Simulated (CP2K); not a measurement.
# NEXAFS of oxamide from linear-response TDDFT, part 2 of 2

Aim: the absorption lines of gas-phase oxamide (C K edge), atom by atom, and how they depend on functional, basis and the core-level correction.

CP2K 2026.2; core excitations of oxamide by linear-response TDDFT with core-valence separation.

So far. Step 4 (GW2X correction, C K edge): Against PBEh(45%) in aug-cc-pVDZ, the leading line moves by +6.50 eV, to 289.38 eV. Step 5 (Another functional, C K edge): Against PBEh(45%) in aug-cc-pVDZ, the leading line moves by +3.72 eV, to 286.60 eV; the strength of C2's goes from 0.0619 to 0.0745. The next line of C2 over the strength cut lies 6.31 eV higher, against 4.81.

## 6. GW2X on another functional, C K edge

Level of this step: core excitations by linear-response TDDFT with core-valence separation, all-electron GAPW, PBEh(60%), GW2X correction of the core level (CP2K).

Changed: functional from PBEh(45%) to PBEh(60%) and GW2X switched on. The orbitals of the earlier run with this functional and basis are copied in, so most of the SCF is skipped.

run.inp

```
&GLOBAL
  PROJECT mol
  RUN_TYPE ENERGY
  PRINT_LEVEL LOW
  PREFERRED_DIAG_LIBRARY SCALAPACK
&END GLOBAL
&FORCE_EVAL
  &DFT
    BASIS_SET_FILE_NAME EMSL_BASIS_SETS
    POTENTIAL_FILE_NAME POTENTIAL
    AUTO_BASIS RI_XAS MEDIUM
    CHARGE 0
    &MGRID
      CUTOFF 300
      REL_CUTOFF 50
      NGRIDS 5
    &END MGRID
    &QS
      METHOD GAPW
    &END QS
    &POISSON
      PERIODIC NONE
      PSOLVER WAVELET
    &END POISSON
    &SCF
      SCF_GUESS RESTART
      EPS_SCF 1.0E-07
      MAX_SCF 60
    &END SCF
    &XC
      &XC_FUNCTIONAL
        &HYB_GGA_XC_PBEH
          _BETA 0.60
        &END HYB_GGA_XC_PBEH
      &END XC_FUNCTIONAL
      &HF
        FRACTION 0.6
        &MEMORY
          MAX_MEMORY 3600
        &END MEMORY
      &END HF
    &END XC
    &XAS_TDP
      &DONOR_STATES
        DEFINE_EXCITED BY_INDEX
        ATOM_LIST 2
        STATE_TYPES 1s
        N_SEARCH 6
        LOCALIZE
      &END DONOR_STATES
      TAMM_DANCOFF T
      N_EXCITED 30
      GRID C 150 200
      &KERNEL
        RI_REGION 3
        &XC_FUNCTIONAL
          &HYB_GGA_XC_PBEH
            _BETA 0.60
          &END HYB_GGA_XC_PBEH
        &END XC_FUNCTIONAL
        &EXACT_EXCHANGE
          FRACTION 0.6
        &END EXACT_EXCHANGE
      &END KERNEL
      &GW2X
      &END GW2X
    &END XAS_TDP
    &LOCALIZE
    &END LOCALIZE
  &END DFT
  &SUBSYS
    &CELL
      ABC 14 14 14
      PERIODIC NONE
    &END CELL
    &TOPOLOGY
      &CENTER_COORDINATES
      &END CENTER_COORDINATES
    &END TOPOLOGY
    &COORD
      N     1.766634   -0.095813   -0.266569
      C     0.569600   -0.472420    0.238899
      O     0.361663   -1.435993    0.987120
      C    -0.569600    0.472420   -0.238899
      N    -1.766634    0.095813    0.266569
      O    -0.361663    1.435993   -0.987120
      H     1.790093    0.718300   -0.875050
      H     2.603399   -0.621454   -0.046046
      H    -1.790093   -0.718300    0.875050
      H    -2.603399    0.621454    0.046046
    &END COORD
    &KIND N
      BASIS_SET aug-cc-pVDZ
      POTENTIAL ALL
    &END KIND
    &KIND C
      BASIS_SET aug-cc-pVDZ
      POTENTIAL ALL
    &END KIND
    &KIND O
      BASIS_SET aug-cc-pVDZ
      POTENTIAL ALL
    &END KIND
    &KIND H
      BASIS_SET aug-cc-pVDZ
      POTENTIAL ALL
    &END KIND
  &END SUBSYS
&END FORCE_EVAL
```

On the command line:

```console
OMP_NUM_THREADS=2 cp2k.psmp -i run.inp -o run.out
```

Numbers of over 12 decimals in the logs are rounded to 6 here.

What it wrote:

```text
 [... SCF ...]
 Total energy:                                              -338.309469
 [...]
  # Start of calculations for donor state of type 1s for atom   2 of kind C
    The following localized MO(s) have been associated with the donor state(s)
    based on the overlap with the components of a minimal STO basis:
                                             Spin   MO index     overlap(sum)
                                                1          5          1.00025
[...]
3                        0.006909
      Final GW2X shift for this donor MO (eV):   1.150771
    Calculations done:
    First singlet XAS excitation energy (eV):                287.748293
    Ionization potentials for XPS (GW2X):                    296.423129
  !===========================================================================!
  !     End of TDDFPT driven X-rays absorption spectroscopy calculations      !
  !===========================================================================!
 ENERGY| Total FORCE_EVAL ( QS ) energy [hartree]           -336.771600
```

The job ended after 22 s (2 threads of Arm Neoverse V2, shared host; peak memory 2 GiB).

The closing ENERGY line (-336.772 Ha) differs from the SCF total energy (-338.309 Ha); it is printed after the GW2X step and isn't used here.

Against PBEh(45%) in aug-cc-pVDZ, the leading line moves by +4.87 eV, to 287.75 eV. The next line of C2 over the strength cut lies 6.31 eV higher, against 4.81.

```
atom  GW2X shift (eV)  core ionisation energy (eV)  leading line (eV)  term value (eV)
  C2             1.15                       296.42             287.75             8.67
```

## 7. Another basis, C K edge

Changed: basis from aug-cc-pVDZ to aug-pc-1.

run.inp

```
&GLOBAL
  PROJECT mol
  RUN_TYPE ENERGY
  PRINT_LEVEL LOW
  PREFERRED_DIAG_LIBRARY SCALAPACK
&END GLOBAL
&FORCE_EVAL
  &DFT
    BASIS_SET_FILE_NAME EMSL_BASIS_SETS
    POTENTIAL_FILE_NAME POTENTIAL
    AUTO_BASIS RI_XAS MEDIUM
    CHARGE 0
    &MGRID
      CUTOFF 300
      REL_CUTOFF 50
      NGRIDS 5
    &END MGRID
    &QS
      METHOD GAPW
    &END QS
    &POISSON
      PERIODIC NONE
      PSOLVER WAVELET
    &END POISSON
    &SCF
      SCF_GUESS ATOMIC
      EPS_SCF 1.0E-07
      MAX_SCF 60
    &END SCF
    &XC
      &XC_FUNCTIONAL
        &HYB_GGA_XC_PBEH
          _BETA 0.45
        &END HYB_GGA_XC_PBEH
      &END XC_FUNCTIONAL
      &HF
        FRACTION 0.45
        &MEMORY
          MAX_MEMORY 3600
        &END MEMORY
      &END HF
    &END XC
    &XAS_TDP
      &DONOR_STATES
        DEFINE_EXCITED BY_INDEX
        ATOM_LIST 2
        STATE_TYPES 1s
        N_SEARCH 6
        LOCALIZE
      &END DONOR_STATES
      TAMM_DANCOFF T
      N_EXCITED 30
      GRID C 150 200
      &KERNEL
        RI_REGION 3
        &XC_FUNCTIONAL
          &HYB_GGA_XC_PBEH
            _BETA 0.45
          &END HYB_GGA_XC_PBEH
        &END XC_FUNCTIONAL
        &EXACT_EXCHANGE
          FRACTION 0.45
        &END EXACT_EXCHANGE
      &END KERNEL
    &END XAS_TDP
    &LOCALIZE
    &END LOCALIZE
  &END DFT
  &SUBSYS
    &CELL
      ABC 14 14 14
      PERIODIC NONE
    &END CELL
    &TOPOLOGY
      &CENTER_COORDINATES
      &END CENTER_COORDINATES
    &END TOPOLOGY
    &COORD
      N     1.766634   -0.095813   -0.266569
      C     0.569600   -0.472420    0.238899
      O     0.361663   -1.435993    0.987120
      C    -0.569600    0.472420   -0.238899
      N    -1.766634    0.095813    0.266569
      O    -0.361663    1.435993   -0.987120
      H     1.790093    0.718300   -0.875050
      H     2.603399   -0.621454   -0.046046
      H    -1.790093   -0.718300    0.875050
      H    -2.603399    0.621454    0.046046
    &END COORD
    &KIND N
      BASIS_SET aug-pc-1
      POTENTIAL ALL
    &END KIND
    &KIND C
      BASIS_SET aug-pc-1
      POTENTIAL ALL
    &END KIND
    &KIND O
      BASIS_SET aug-pc-1
      POTENTIAL ALL
    &END KIND
    &KIND H
      BASIS_SET aug-pc-1
      POTENTIAL ALL
    &END KIND
  &END SUBSYS
&END FORCE_EVAL
```

What it wrote:

```text
 [... SCF ...]
 Total energy:                                              -338.203786
 [...]
  # Start of calculations for donor state of type 1s for atom   2 of kind C
    The following localized MO(s) have been associated with the donor state(s)
    based on the overlap with the components of a minimal STO basis:
                                             Spin   MO index     overlap(sum)
                                                1          5          0.99584
    The next best overlap for spin 1 is 0.00000 for MO with index    1
    Mulliken population analysis retricted to the associated MO(s) yields:
                                                  Spin  MO index     charge
                                                     1         5      0.996
    Calculations done:
    First singlet XAS excitation energy (eV):                282.666721
  !===========================================================================!
  !     End of TDDFPT driven X-rays absorption spectroscopy calculations      !
  !===========================================================================!
 ENERGY| Total FORCE_EVAL ( QS ) energy [hartree]           -338.203786
```

It took 71 s on 2 threads; peak memory 2 GiB; 2 min of CPU time.

Against PBEh(45%) in aug-cc-pVDZ, the leading line moves by -0.21 eV, to 282.67 eV; the strength of C2's goes from 0.0619 to 0.0661.

```
                              atom  energy (eV)  states  strength, one atom
C2 (bonded to C, N and O), 2 alike       282.67       1              0.0661
                                         287.45       1              0.0019
                                         287.75       1              0.0214
                                         287.94       1              0.0037
```

## 8. Full TDDFT, C K edge

Changed: the Tamm–Dancoff approximation dropped. The orbitals of the earlier run with this functional and basis are copied in, so most of the SCF is skipped.

run.inp

```
&GLOBAL
  PROJECT mol
  RUN_TYPE ENERGY
  PRINT_LEVEL LOW
  PREFERRED_DIAG_LIBRARY SCALAPACK
&END GLOBAL
&FORCE_EVAL
  &DFT
    BASIS_SET_FILE_NAME EMSL_BASIS_SETS
    POTENTIAL_FILE_NAME POTENTIAL
    AUTO_BASIS RI_XAS MEDIUM
    CHARGE 0
    &MGRID
      CUTOFF 300
      REL_CUTOFF 50
      NGRIDS 5
    &END MGRID
    &QS
      METHOD GAPW
    &END QS
    &POISSON
      PERIODIC NONE
      PSOLVER WAVELET
    &END POISSON
    &SCF
      SCF_GUESS RESTART
      EPS_SCF 1.0E-07
      MAX_SCF 60
    &END SCF
    &XC
      &XC_FUNCTIONAL
        &HYB_GGA_XC_PBEH
          _BETA 0.45
        &END HYB_GGA_XC_PBEH
      &END XC_FUNCTIONAL
      &HF
        FRACTION 0.45
        &MEMORY
          MAX_MEMORY 3600
        &END MEMORY
      &END HF
    &END XC
    &XAS_TDP
      &DONOR_STATES
        DEFINE_EXCITED BY_INDEX
        ATOM_LIST 2
        STATE_TYPES 1s
        N_SEARCH 6
        LOCALIZE
      &END DONOR_STATES
      TAMM_DANCOFF F
      N_EXCITED 30
      GRID C 150 200
      &KERNEL
        RI_REGION 3
        &XC_FUNCTIONAL
          &HYB_GGA_XC_PBEH
            _BETA 0.45
          &END HYB_GGA_XC_PBEH
        &END XC_FUNCTIONAL
        &EXACT_EXCHANGE
          FRACTION 0.45
        &END EXACT_EXCHANGE
      &END KERNEL
    &END XAS_TDP
    &LOCALIZE
    &END LOCALIZE
  &END DFT
  &SUBSYS
    &CELL
      ABC 14 14 14
      PERIODIC NONE
    &END CELL
    &TOPOLOGY
      &CENTER_COORDINATES
      &END CENTER_COORDINATES
    &END TOPOLOGY
    &COORD
      N     1.766634   -0.095813   -0.266569
      C     0.569600   -0.472420    0.238899
      O     0.361663   -1.435993    0.987120
      C    -0.569600    0.472420   -0.238899
      N    -1.766634    0.095813    0.266569
      O    -0.361663    1.435993   -0.987120
      H     1.790093    0.718300   -0.875050
      H     2.603399   -0.621454   -0.046046
      H    -1.790093   -0.718300    0.875050
      H    -2.603399    0.621454    0.046046
    &END COORD
    &KIND N
      BASIS_SET aug-cc-pVDZ
      POTENTIAL ALL
    &END KIND
    &KIND C
      BASIS_SET aug-cc-pVDZ
      POTENTIAL ALL
    &END KIND
    &KIND O
      BASIS_SET aug-cc-pVDZ
      POTENTIAL ALL
    &END KIND
    &KIND H
      BASIS_SET aug-cc-pVDZ
      POTENTIAL ALL
    &END KIND
  &END SUBSYS
&END FORCE_EVAL
```

What it wrote:

```text
 [... SCF ...]
 Total energy:                                              -338.302823
 [...]
  # Start of calculations for donor state of type 1s for atom   2 of kind C
    The following localized MO(s) have been associated with the donor state(s)
    based on the overlap with the components of a minimal STO basis:
                                             Spin   MO index     overlap(sum)
                                                1          5          1.00045
    The next best overlap for spin 1 is 0.00000 for MO with index    1
    Mulliken population analysis retricted to the associated MO(s) yields:
                                                  Spin  MO index     charge
                                                     1         5      1.001
    Calculations done:
    First singlet XAS excitation energy (eV):                282.880867
  !===========================================================================!
  !     End of TDDFPT driven X-rays absorption spectroscopy calculations      !
  !===========================================================================!
 ENERGY| Total FORCE_EVAL ( QS ) energy [hartree]           -338.302823
```

It took 20 s on 2 threads; peak memory 2 GiB.

Against PBEh(45%) in aug-cc-pVDZ, the leading lines stay where they were.

## 9. A changed run, C K edge

In this try the input is made faulty on purpose, to show what that does.

run.inp

```
&GLOBAL
  PROJECT mol
  RUN_TYPE ENERGY
  PRINT_LEVEL LOW
  PREFERRED_DIAG_LIBRARY SCALAPACK
&END GLOBAL
&FORCE_EVAL
  &DFT
    BASIS_SET_FILE_NAME EMSL_BASIS_SETS
    POTENTIAL_FILE_NAME POTENTIAL
    AUTO_BASIS RI_XAS MEDIUM
    CHARGE 0
    &MGRID
      CUTOFF 300
      REL_CUTOFF 50
      NGRIDS 5
    &END MGRID
    &QS
      METHOD GAPW
    &END QS
    &POISSON
      PERIODIC NONE
      PSOLVER WAVELET
    &END POISSON
    &SCF
      SCF_GUESS RESTART
      EPS_SCF 1.0E-07
      MAX_SCF 60
    &END SCF
    &XC
      &XC_FUNCTIONAL
        &HYB_GGA_XC_PBEH
          _BETA 0.45
        &END HYB_GGA_XC_PBEH
      &END XC_FUNCTIONAL
      &HF
        FRACTION 0.45
        &MEMORY
          MAX_MEMORY 3600
        &END MEMORY
      &END HF
    &END XC
    &XAS_TDP
      &DONOR_STATES
        DEFINE_EXCITED BY_INDEX
        ATOM_LIST 2
        STATE_TYPES 1s
        N_SEARCH 6
        LOCALIZE
      &END DONOR_STATES
      TAMM_DANCOFF T
      N_EXCITED 2
      GRID C 150 200
      &KERNEL
        RI_REGION 3
        &XC_FUNCTIONAL
          &HYB_GGA_XC_PBEH
            _BETA 0.45
          &END HYB_GGA_XC_PBEH
        &END XC_FUNCTIONAL
        &EXACT_EXCHANGE
          FRACTION 0.45
        &END EXACT_EXCHANGE
      &END KERNEL
    &END XAS_TDP
    &LOCALIZE
    &END LOCALIZE
  &END DFT
  &SUBSYS
    &CELL
      ABC 14 14 14
      PERIODIC NONE
    &END CELL
    &TOPOLOGY
      &CENTER_COORDINATES
      &END CENTER_COORDINATES
    &END TOPOLOGY
    &COORD
      N     1.766634   -0.095813   -0.266569
      C     0.569600   -0.472420    0.238899
      O     0.361663   -1.435993    0.987120
      C    -0.569600    0.472420   -0.238899
      N    -1.766634    0.095813    0.266569
      O    -0.361663    1.435993   -0.987120
      H     1.790093    0.718300   -0.875050
      H     2.603399   -0.621454   -0.046046
      H    -1.790093   -0.718300    0.875050
      H    -2.603399    0.621454    0.046046
    &END COORD
    &KIND N
      BASIS_SET aug-cc-pVDZ
      POTENTIAL ALL
    &END KIND
    &KIND C
      BASIS_SET aug-cc-pVDZ
      POTENTIAL ALL
    &END KIND
    &KIND O
      BASIS_SET aug-cc-pVDZ
      POTENTIAL ALL
    &END KIND
    &KIND H
      BASIS_SET aug-cc-pVDZ
      POTENTIAL ALL
    &END KIND
  &END SUBSYS
&END FORCE_EVAL
```

What it wrote:

```text
 [... SCF ...]
 Total energy:                                              -338.302823
 [...]
  # Start of calculations for donor state of type 1s for atom   2 of kind C
    The following localized MO(s) have been associated with the donor state(s)
    based on the overlap with the components of a minimal STO basis:
                                             Spin   MO index     overlap(sum)
                                                1          5          1.00045
    The next best overlap for spin 1 is 0.00000 for MO with index    1
    Mulliken population analysis retricted to the associated MO(s) yields:
                                                  Spin  MO index     charge
                                                     1         5      1.001
    Calculations done:
    First singlet XAS excitation energy (eV):                282.882206
  !===========================================================================!
  !     End of TDDFPT driven X-rays absorption spectroscopy calculations      !
  !===========================================================================!
 ENERGY| Total FORCE_EVAL ( QS ) energy [hartree]           -338.302823
```

The job ended after 20 s (2 threads; peak memory 2 GiB).

The input has a fault: far too few excited states. Against PBEh(45%) in aug-cc-pVDZ, the leading lines stay where they were.

```
                              atom  energy (eV)  states  strength, one atom
C2 (bonded to C, N and O), 2 alike       282.88       1              0.0619
                                         287.69       1              0.0018
```

## 10. The C K edge level by level

```
           level  exact exchange (%)  C2 (eV)
       PBEh(45%)                  45   282.88
       PBEh(60%)                  60   286.60
PBEh(45%) + GW2X                  45   289.38
PBEh(60%) + GW2X                  60   287.75
```

Leading lines.

## 11. Summary of results

| Property | Result |
| --- | --- |
| C 1s ionisation energy, PBEh(45%) + GW2X | C2 296.05 eV |
| C K edge, leading lines, PBEh(45%) + GW2X | C2 289.38 eV |

**Reading.** With GW2X the ionisation energy of C2 follows the functional less (296.05 and 296.42 eV) than the term value does (6.67 and 8.67 eV). At the C K edge the leading line of C2 moves from 282.9 eV (PBEh(45%)) to 286.6 eV (PBEh(60%)); with GW2X it lies at 289.4 eV (PBEh(45%)) and 287.8 eV (PBEh(60%)). Lines are vertical, at one geometry, with no vibrational structure. GW2X ionisation energies and lines can be off by 1 to 2 eV either way, and a good line position may hide errors that cancel. These values hold no scalar relativity, about 0.1 eV for C 1s. Rydberg lines, and the discretised continuum above threshold, depend on the basis and the box.

[Banner, clock and machine lines of the logs are left out without a mark of their own.]

[Logs are printed without paths, hosts, clocks, repeated set-up lines and the standing remarks that a program may print on its own settings, such as how far it seeks lower states.]

[Hosts, paths, dates, database ids (printed as entryN), source tags and the programs' standing remarks are cut or masked in the printed files.]
